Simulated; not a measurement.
# Scatterers in a linear Au-Cl chain

Wanted: T(E), conductance and thermopower of the chain with each of a few defects.

Main program and level: unnamed code; DFT PBE, plane waves, PAW; relaxation of a chain's period, in the first sound run; inputs show where later runs differ.

### 1. Starting point

The cell holds 2 atoms: 1 Au and 1 Cl. Its edges and angles: a = 7.500 Å, b = 7.500 Å, c = 4.617 Å, α = 90.0°, β = 90.0°, γ = 90.0°. Vacuum lies along a and b. The structure's axis is c.

Coordinates:

```cif
data_structure
_symmetry_space_group_name_H-M 'P 1'
_symmetry_Int_Tables_number 1
_cell_length_a 7.5000
_cell_length_b 7.5000
_cell_length_c 4.6172
_cell_angle_alpha 90.000
_cell_angle_beta 90.000
_cell_angle_gamma 90.000
_cell_volume 259.72
loop_
_atom_site_label
_atom_site_type_symbol
_atom_site_fract_x
_atom_site_fract_y
_atom_site_fract_z
_atom_site_occupancy
Au1 Au 0.50000 0.50000 0.00000 1
Cl2 Cl 0.50000 0.50000 0.50000 1
```

### 2. The relaxed wire

Band widths follow the bond lengths, so the chain is relaxed first. The atoms and the third cell vector are free; the box across stays fixed as vacuum. Moments are seeded so that a magnetic state can form if it lies lower. A Fermi-Dirac smearing is set since the result may be a metal. The pressure printed is a third of the stress's trace over the whole box, vacuum included; only the stress along the axis is relaxed.

The input, input.yaml:

```yaml
crystal:
  lattice:
    - [7.5, 0.0, 0.0]
    - [0.0, 7.5, 0.0]
    - [0.0, 0.0, 4.6172]
  atoms:
    - { symbol: Au, position: [0.5, 0.5, 0.0], spin: 0.5 }
    - { symbol: Cl, position: [0.5, 0.5, 0.5] }
magnetization:
  spin_polarized: true
kpoints:
  mp_grid: { grid: [1, 1, 18] }
scf:
  occupations: { method: fermi_dirac, width: 0.05 }
hamiltonian:
  xc: pbe
relax:
  cell: { fix: [a, b, alpha, beta, gamma] }
  max_steps: 60
```

Command:

```
dft run input.yaml --threads 4 --pin off --max-ram 8192MiB --backend cpu --events-out ev --progress --plain --runs-dir out
```

Numbers of over 12 decimals in the logs are rounded to 6 here.

What it wrote:

```text
Engine: dft, aarch64-unknown-linux-gnu
Pseudopotentials: kind: paw
Pseudopotential: Au, paw, valence charge 19, recommended cutoff 420 eV (normal), Au.paw
Pseudopotential: Cl, paw, valence charge 7, recommended cutoff 420 eV (normal), Cl.paw
Functional definition: PBE
  parameter kappa = 0.804
  parameter beta = 0.066725
  exchange = pbe_x(kappa = kappa, mu = beta*pi^2/3)
  correlation = pbe_c(beta = beta)
Crystal: 2 atoms, lattice volume = 259.718 Å³
Basis set: ecut = 420 eV, 5111 PW (Γ), exchange–correlation on 108×108×64 points (8 copies of the dense FFT grid, shifted against one another)
Bands: 18, of which v1, the nominal top of the filled ones, is band 13 counted from 1 (12 counted from 0)
Symmetry: 16 space group operations
Space group: P4/mmm (ITA 123), of the structure as read, at distance tolerance 6.4e-5 Å
Magnetic group: BNS 123.339 (UNI 999), of the structure as read, at distance tolerance 6.4e-5 Å
k-points: 10 of 18
Non-local potential: Au, projectors of the file, l = 0: 3, l = 1: 2, l = 2: 2, l = 3: 1
Non-local potential: Cl, projectors of the file, l = 0: 2, l = 1: 2, l = 2: 2
PAW form: soft (Blöchl's): semilocal exchange-correlation on the pseudo side does not see the compensation charge
PAW one-centre angular grid: Au, 590 points (default); XC on 64 Gauss nodes
PAW one-centre angular grid: Cl, 110 points (default); XC on 64 Gauss nodes
Initial density: superposition of atomic densities (neutral atoms: chi_scale 0, normalization atom)
Starting moments: Σ|m| = 0.5 μB on 1 of 2 sites
Initial wavefunctions: pseudopotential atomic-orbital guess
Functional: x = pbe(κ = 0.804, μ = 0.219515), c = pbe(β = 0.066725)
SCF iter   1: F=—  HF=-14228.927492 eV  |F-HF|=—  |Δ(HF+E_count)|=         —  Δρ=1.54e-2 (↑1.54e-2 ↓8.48e-3)  dr2=1.33e0  dr2_m=1.30e-1  M=0.000 μB ∫|m|=0.055 μB  β_m=0.30  ethr=3.10e-3  ⟨swp⟩=6.2  Hψ=1907  notcnv=0
preconditioner: auto → Resta (q_TF=auto, 1.859 Å⁻¹)  ε∞=2.1  [insulator: Δε(μ)=1.033 eV  Ē_g=9.299 eV  σ=0.050 eV  W_gap=1.00  n_scr=30 (ndim 8)  ℏωp=9.8 eV  f_vac=0.720  D(μ)=0.00/eV (n_scr^D=0)  ε∞_Penn≈2.1  vacuum switching on, ρ_ref=6.3e-3 e/Å³]
spin=Collinear: Resta preconditioning applied to the charge; magnetization (m = ρ↑ − ρ↓) channel mixes plain (no charge-response kernel on spin).
SCF iter   2: F=—  HF=-14228.602149 eV  |F-HF|=—  |Δ(HF+E_count)|=   3.25e-1  Δρ=7.80e-3 (↑7.80e-3 ↓6.47e-3)  dr2=2.26e-1  dr2_m=6.75e-2  M=0.000 μB ∫|m|=0.038 μB  β_m=0.30  ethr=3.10e-3  ⟨swp⟩=2.0  Hψ=746  notcnv=0  defer=14
SCF iter   3: F=—  HF=-14228.540643 eV  |F-HF|=—  |Δ(HF+E_count)|=   6.15e-2  Δρ=4.98e-3 (↑3.97e-3 ↓4.98e-3)  dr2=3.44e-2  dr2_m=3.49e-2  M=0.000 μB ∫|m|=0.027 μB  β_m=0.30  ethr=8.69e-4  ⟨swp⟩=2.0  Hψ=630  notcnv=0  defer=14
SCF iter   4: F=—  HF=-14228.533431 eV  |F-HF|=—  |Δ(HF+E_count)|=   7.21e-3  Δρ=2.83e-3 (↑2.77e-3 ↓2.83e-3)  dr2=1.96e-3  dr2_m=1.79e-2  M=0.000 μB ∫|m|=0.020 μB  β_m=0.30  ethr=1.32e-4  ⟨swp⟩=2.0  Hψ=741  notcnv=0  defer=14
SCF iter   5: F=—  HF=-14228.535301 eV  |F-HF|=—  |Δ(HF+E_count)|=   1.87e-3  Δρ=2.04e-3 (↑2.04e-3 ↓1.92e-3)  dr2=2.62e-4  dr2_m=9.23e-3  M=0.000 μB ∫|m|=0.015 μB  β_m=0.30  ethr=7.53e-6  ⟨swp⟩=2.1  Hψ=556  notcnv=0  defer=14
SCF iter   6: F=—  HF=-14228.536394 eV  |F-HF|=—  |Δ(HF+E_count)|=   1.09e-3  Δρ=1.42e-3 (↑1.42e-3 ↓1.42e-3)  dr2=4.90e-5  dr2_m=4.76e-3  M=0.000 μB ∫|m|=0.012 μB  β_m=0.30  ethr=1.01e-6  ⟨swp⟩=2.1  Hψ=518  notcnv=0  defer=14
SCF iter   7: F=—  HF=-14228.536844 eV  |F-HF|=—  |Δ(HF+E_count)|=   4.49e-4  Δρ=1.03e-3 (↑1.01e-3 ↓1.03e-3)  dr2=2.85e-6  dr2_m=2.46e-3  M=0.000 μB ∫|m|=0.009 μB  β_m=0.30  ethr=1.88e-7  ⟨swp⟩=2.0  Hψ=514  notcnv=0  defer=14
Mixer restart at iter 7: flushing history
spin-set hold released at iteration 7 (site moments contracting): the magnetisation degrees of freedom join the quasi-Newton model from the next iteration; the mixer history was flushed
SCF iter   8: F=—  HF=-14228.537139 eV  |F-HF|=—  |Δ(HF+E_count)|=   2.95e-4  Δρ=7.35e-4 (↑7.30e-4 ↓7.35e-4)  dr2=9.56e-7  dr2_m=1.28e-3  M=0.000 μB ∫|m|=0.007 μB  β_m=0.65  ethr=1.10e-8  ⟨swp⟩=2.9  Hψ=744  notcnv=0  defer=14
SCF iter   9: F=—  HF=-14228.537458 eV  |F-HF|=—  |Δ(HF+E_count)|=   3.20e-4  Δρ=2.21e-5 (↑1.26e-5 ↓2.21e-5)  dr2=7.03e-7  dr2_m=6.22e-7  M=-0.000 μB ∫|m|=0.001 μB  β_m=0.65  ethr=3.68e-9  ⟨swp⟩=3.0  Hψ=766  notcnv=0  defer=14
SCF iter  10: F=—  HF=-14228.537630 eV  |F-HF|=—  |Δ(HF+E_count)|=   1.72e-4  Δρ=1.19e-5 (↑1.19e-5 ↓5.84e-6)  dr2=2.73e-7  dr2_m=1.48e-7  M=-0.000 μB ∫|m|=0.000 μB  β_m=0.63  ethr=2.70e-9  ⟨swp⟩=2.0  Hψ=604  notcnv=0  defer=14
SCF iter  11: F=—  HF=-14228.537631 eV  |F-HF|=—  |Δ(HF+E_count)|=   1.08e-7  Δρ=5.07e-6 (↑4.96e-6 ↓5.07e-6)  dr2=1.03e-8  dr2_m=5.58e-8  M=-0.000 μB ∫|m|=0.000 μB  β_m=0.82  ethr=3.85e-10  ⟨swp⟩=2.0  Hψ=1280  notcnv=0
SCF iter  12: F=—  HF=-14228.537631 eV  |F-HF|=—  |Δ(HF+E_count)|=   1.05e-7  Δρ=1.14e-6 (↑5.28e-7 ↓1.14e-6)  dr2=1.12e-9  dr2_m=1.35e-9  M=-0.000 μB ∫|m|=0.000 μB  β_m=0.77  ethr=3.97e-11  ⟨swp⟩=4.0  Hψ=1086  notcnv=0
SCF iter  13: F=—  HF=-14228.537631 eV  |F-HF|=—  |Δ(HF+E_count)|=   2.33e-9  Δρ=3.12e-7 (↑2.18e-7 ↓3.12e-7)  dr2=2.19e-10  dr2_m=3.94e-11  M=0.000 μB ∫|m|=0.000 μB  β_m=0.88  ethr=4.29e-12  ⟨swp⟩=3.0  Hψ=886  notcnv=0
SCF iter  14: F=-14228.537631 eV  HF=-14228.537631 eV  |F-HF|=2.36e-11  |Δ(HF+E_count)|=  1.11e-10  Δρ=6.73e-8 (↑4.65e-8 ↓6.73e-8)  dr2=3.95e-11  dr2_m=7.64e-13  M=0.000 μB ∫|m|=0.000 μB  ethr=1.00e-12  ⟨swp⟩=2.7  Hψ=712  notcnv=0
WARN: the starting moments were not kept: the SCF closed with an absolute magnetisation of 6.2e-7 μB, where they sum to 0.5 μB in size (1 site). That is at most 0.1 of that sum. Measured as dr2_m measures the in/out step, that magnetisation stands 8.3e-14 eV from none, at or under the dr2_threshold of 1.0e-7 eV: it is no larger than a step whose dr2_m would equal this threshold. The system may hold no moment; this SC [...]
SCF 1 converged in 14 iterations: F = -14228.537631 eV  dr2 = 3.95e-11
  greatest PAW one-centre occupation: 1.000 electrons in one spin orbital (limit 2), on the Au atom at site 0 (counted from 0), in its partial waves of l = 0
relax step   1: F+E_penalty+E_count = -14228.53763064 eV  Δ(F+E_penalty+E_count) = +0.000e0 eV  max|allowed force component| = 1.341e-29 eV/Å  Δτ_max = 0.0000 Å  P = -0.096 GPa  Ω = 259.718 Å³  fix = [a, b, alpha, beta, gamma]  reactions: a -0.011, b -0.011 GPa  (14 SCF iters, dr2 threshold 1.00e-7 eV, accepted)
Crystal: 2 atoms, lattice volume = 259.087 Å³
Initial density: handed on by an earlier stage of this run
[...]
Crystal: 2 atoms, lattice volume = 258.643 Å³
iter 1 solved again at ethr=1.15e-7 eV; its pass at ethr=3.10e-3 eV (dr2=2.99e-5 eV) is discarded
SCF iter   1: F=—  HF=-14228.538567 eV  |F-HF|=—  |Δ(HF+E_count)|=         —  Δρ=4.77e-5 (↑4.77e-5 ↓3.71e-5)  dr2=1.14e-5  dr2_m=2.81e-7  M=0.000 μB ∫|m|=0.000 μB  β_m=0.30  ethr=1.15e-7  ⟨swp⟩=3.1  Hψ=2136  notcnv=0
preconditioner: auto → Resta (q_TF=auto, 1.860 Å⁻¹)  ε∞=2.0  [insulator: Δε(μ)=1.253 eV  Ē_g=9.580 eV  σ=0.050 eV  W_gap=1.00  n_scr=30 (ndim 8)  ℏωp=9.8 eV  f_vac=0.725  D(μ)=0.00/eV (n_scr^D=0)  ε∞_Penn≈2.0  vacuum switching on, ρ_ref=6.7e-3 e/Å³]
spin=Collinear: Resta preconditioning applied to the charge; magnetization (m = ρ↑ − ρ↓) channel mixes plain (no charge-response kernel on spin).
SCF iter   2: F=—  HF=-14228.538565 eV  |F-HF|=—  |Δ(HF+E_count)|=   1.99e-6  Δρ=2.83e-5 (↑2.83e-5 ↓2.22e-5)  dr2=3.03e-6  dr2_m=1.46e-7  M=0.000 μB ∫|m|=0.000 μB  β_m=0.45  ethr=4.37e-8  ⟨swp⟩=1.8  Hψ=451  notcnv=0
SCF iter   3: F=—  HF=-14228.538565 eV  |F-HF|=—  |Δ(HF+E_count)|=   4.29e-7  Δρ=8.96e-6 (↑8.96e-6 ↓7.21e-6)  dr2=2.79e-7  dr2_m=2.49e-8  M=0.000 μB ∫|m|=0.000 μB  β_m=0.57  ethr=1.17e-8  ⟨swp⟩=1.6  Hψ=464  notcnv=0
iter 4 did not close the SCF: its close was put off for a magnetic moment that had not settled (scf_convergence_deferred on its scf_iter line)
SCF iter   4: F=-14228.538565 eV  HF=-14228.538565 eV  |F-HF|=4.03e-9  |Δ(HF+E_count)|=   4.88e-8  Δρ=9.58e-7 (↑7.78e-7 ↓9.58e-7)  dr2=3.43e-9  dr2_m=4.83e-10  M=0.000 μB ∫|m|=0.000 μB  β_m=0.77  ethr=1.16e-10  ⟨swp⟩=2.7  Hψ=1340  notcnv=0
SCF iter   5: F=-14228.538565 eV  HF=-14228.538565 eV  |F-HF|=1.24e-10  |Δ(HF+E_count)|=   3.53e-9  Δρ=1.78e-7 (↑9.59e-8 ↓1.78e-7)  dr2=1.21e-10  dr2_m=1.98e-11  M=0.000 μB ∫|m|=0.000 μB  ethr=1.32e-11  ⟨swp⟩=1.9  Hψ=1111  notcnv=0
the starting moments were not kept: the SCF closed with an absolute magnetisation of 3.3e-6 μB, where they sum to 0.5 μB in size (1 site). That is at most 0.1 of that sum. Measured as dr2_m measures the in/out step, that magnetisation stands 2.5e-12 eV from none, at or under the dr2_threshold of 3.0e-8 eV: it is no larger than a step whose dr2_m would equal this threshold.
SCF 3 converged in 5 iterations: F = -14228.538565 eV  dr2 = 1.21e-10
relax step   3: F+E_penalty+E_count = -14228.53856498 eV  Δ(F+E_penalty+E_count) = -1.672e-4 eV  max|allowed force component| = 1.128e-28 eV/Å  Δτ_max = 0.0000 Å  P = -0.006 GPa  Ω = 258.643 Å³  energy of the carried Pulay correction = +4.473e-5 eV  fix = [a, b, alpha, beta, gamma]  reactions: a -0.011, b -0.011 GPa  (5 SCF iters, dr2 threshold 3.02e-8 eV, accepted)
Initial wavefunctions: pseudopotential atomic-orbital guess (no wavefunctions were taken with the density)
iter 1 solved again at ethr=2.27e-7 eV; its pass at ethr=3.10e-3 eV (dr2=5.89e-5 eV) is discarded
SCF iter   1: F=—  HF=-14228.538642 eV  |F-HF|=—  |Δ(HF+E_count)|=         —  Δρ=2.45e-6 (↑2.45e-6 ↓2.41e-6)  dr2=1.02e-8  dr2_m=2.05e-11  M=0.000 μB ∫|m|=0.000 μB  β_m=0.30  ethr=2.27e-7  ⟨swp⟩=3.5  Hψ=2984  notcnv=0
eigensolver tolerance schedule: the retry pair's looser diagonalisation over-reported the residual by 5767.78 of it (diagonalisation noise at 0.73 of the residual, at the tolerance the schedule requests for it); recorded, not acted on — ethr = c·dr2/N_el stays at c = 1.0e-1
preconditioner: auto → Resta (q_TF=auto, 1.860 Å⁻¹)  ε∞=2.0  [insulator: Δε(μ)=1.254 eV  Ē_g=9.581 eV  σ=0.050 eV  W_gap=1.00  n_scr=30 (ndim 8)  ℏωp=9.8 eV  f_vac=0.725  D(μ)=0.00/eV (n_scr^D=0)  ε∞_Penn≈2.0  vacuum switching on, ρ_ref=6.7e-3 e/Å³]
spin=Collinear: Resta preconditioning applied to the charge; magnetization (m = ρ↑ − ρ↓) channel mixes plain (no charge-response kernel on spin).
SCF iter   2: F=—  HF=-14228.538519 eV  |F-HF|=—  |Δ(HF+E_count)|=   1.23e-4  Δρ=1.69e-6 (↑1.69e-6 ↓1.65e-6)  dr2=4.24e-9  dr2_m=1.20e-11  M=0.000 μB ∫|m|=0.000 μB  β_m=0.53  ethr=3.93e-11  ⟨swp⟩=2.7  Hψ=688  notcnv=0
SCF iter   3: F=—  HF=-14228.538519 eV  |F-HF|=—  |Δ(HF+E_count)|=   3.89e-9  Δρ=3.34e-7 (↑3.33e-7 ↓3.34e-7)  dr2=2.08e-10  dr2_m=1.73e-12  M=0.000 μB ∫|m|=0.000 μB  β_m=0.54  ethr=1.63e-11  ⟨swp⟩=2.6  Hψ=584  notcnv=0
SCF iter   4: F=—  HF=-14228.538519 eV  |F-HF|=—  |Δ(HF+E_count)|=  2.76e-10  Δρ=8.57e-8 (↑7.86e-8 ↓8.57e-8)  dr2=2.43e-11  dr2_m=3.62e-13  M=0.000 μB ∫|m|=0.000 μB  β_m=0.72  ethr=1.00e-12  ⟨swp⟩=2.8  Hψ=696  notcnv=0
SCF iter   5: F=-14228.538519 eV  HF=-14228.538519 eV  |F-HF|=0.00e0  |Δ(HF+E_count)|=  1.09e-11  Δρ=1.50e-8 (↑1.33e-8 ↓1.50e-8)  dr2=7.25e-13  dr2_m=4.05e-14  M=0.000 μB ∫|m|=0.000 μB  ethr=1.00e-12  ⟨swp⟩=5.0  Hψ=1362  notcnv=0
the starting moments were not kept: the SCF closed with an absolute magnetisation of 1.4e-7 μB, where they sum to 0.5 μB in size (1 site). That is at most 0.1 of that sum. Measured as dr2_m measures the in/out step, that magnetisation stands 4.8e-15 eV from none, at or under the dr2_threshold of 2.0e-11 eV: it is no larger than a step whose dr2_m would equal this threshold.
SCF 4 converged in 5 iterations: F = -14228.538519 eV  dr2 = 7.25e-13
relax step   4: F+E_penalty+E_count = -14228.53851926 eV  Δ(F+E_penalty+E_count) = +4.572e-5 eV  max|allowed force component| = 7.494e-29 eV/Å  Δτ_max = 0.0000 Å  P = -0.006 GPa  Ω = 258.643 Å³  fix = [a, b, alpha, beta, gamma]  reactions: a -0.011, b -0.011 GPa  stress off target by 3.03e-3 GPa on what of the cell is left free  SCF on the basis re-selected at this cell (its energy is not comparable with the rows above)  (5 SCF iters)
basis re-selected at this cell: Δ(F+E_penalty+E_count) = +4.572e-5 eV, ΔP = +0.000 GPa vs the last step (what re-selecting the basis moved, of the pressure what is left beyond the Pulay correction that the steps carried, after the strain that the cell walked since its last selection, with what the two solves' SCF thresholds leave and, on support functions, any second-order correction that the steps lacked; it is no m [...]
SCF converged after 5 iterations
Magnetization: 0.0000 μB (13.0000 up, 13.0000 down)
Absolute magnetization: 0.0000 μB (∫|ρ↑−ρ↓|, with the PAW one-centre terms)
Spin contamination: 0.0000 ħ² per cell (⟨S²⟩ above its minimum at these occupations)
Per-site moments (μB) at R_I (Å): [(4.419209248315309e-8, 0.948359), (-4.416110606058788e-9, 0.948359)]
Free energy (F): -14228.538519 eV
Harris-Foulkes:  -14228.538519 eV  (|F-HF|=0.00e0)
Internal energy: -14228.538518 eV  (E = F + TS)
E sigma→0 (E₀):  -14228.538519 eV
Entropy (-TS):   -0.000001 eV (-0.001 meV/atom)
Fermi energy:    -3.193263 eV
--- Per-component energies (eV) ---
  E_band       = -702.030546
  E_kinetic    = 766.301419
  E_local      = -6322.008575  (includes V_loc(G=0)·N_el)
  E_nonlocal   = 104.921614
  E_hartree    = 2751.605245
  E_xc         = -332.228668
  E_vxc        = -393.133503  (∫ρ·V_xc dr)
  E_paw        = -10367.930769  (= ΣΔE_a)
  E_vpaw       = -361.323499  (= ΣTr[D̂ρ^β])
  E_aug_tail   = 0.001498  (compensation charges beyond the density's cutoff)
  E_ewald      = -829.200282
  E_smearing   = -0.000001  (= −TS)
  E_closure    = 0.000000  (closes the sum)
  Σ components = -14228.538519   (vs F -14228.538519, Δ=0.00e0)
--- Forces (eV/Å), atoms counted from 1 ---
  atom   1  Au     0.00000000    -0.00000000     0.00000000
  atom   2  Cl     0.00000000     0.00000000     0.00000000
  max |Σ_I F_I| component: 2.04e-28 eV/Å
--- Stress (GPa, compression-positive) ---
       -0.010795       0.000000       0.000000
        0.000000      -0.010795       0.000000
        0.000000       0.000000       0.003033
  P = ⅓ Tr σ = -0.0062 GPa (-0.062 kbar)
--- Relaxed structure (3 steps of the walk, 3 accepted, 1 SCFs on fresh bases) ---
  F+E_penalty+E_count = -14228.53851926 eV   max|allowed force component| = 7.494e-29 eV/Å   (the final SCF, on the basis selected at the relaxed cell)
  cell:  # Å, volume = 258.6434 Å³
    - [7.5, 0.0, 0.0]
    - [0.0, 7.5, 0.0]
    - [0.0, 0.0, 4.598106]
  atoms:
    - { symbol: Au, position: [0.5, 0.5, 0.0] }
    - { symbol: Cl, position: [0.5, 0.5, 0.5] }
```

It took 5.5 s on 4 threads of Arm Neoverse V1, shared host; peak memory 0.52 GiB; 20 s of CPU time.

Step by step:

```
step  energy less that of the first step (eV)  largest force component (eV/Å)  pressure (GPa)  volume (Å³)
   1                                   0.0000                          0.0000           -0.10       259.72
   2                                  -0.0008                          0.0000           -0.04       259.09
   3                                  -0.0009                          0.0000           -0.01       258.64
  4*                                  -0.0009                          0.0000           -0.01       258.64
```

Relaxation steps marked * repeat the geometry before them on a plane-wave basis chosen anew for their cell, so energy and pressure can jump there.

Forces are held to the 16 operations that the run works with; a distortion that breaks them can't arise in this run.

```
cell as run  before  after  change
      c (Å)   4.617  4.598  -0.4 %
```

Final coordinates:

```
Au Cl
1.0
     7.50000    0.00000    0.00000
     0.00000    7.50000    0.00000
     0.00000    0.00000    4.59811
Au Cl
1 1
Cartesian
  3.7500 3.7500 0.0000
  3.7500 3.7500 2.2991
```

This step gave:

```
cell length along the wire : 4.598 Å
```

The cell's length comes to 4.598 Å with no moment.

(Part 1 of 6 ends here.)

[Logs are printed without paths, hosts, clocks, repeated set-up lines and the standing remarks that a program may print on its own settings, such as how far it seeks lower states.]

[Hosts, paths, dates, database ids (printed as entryN), source tags and the programs' standing remarks are cut or masked in the printed files.]
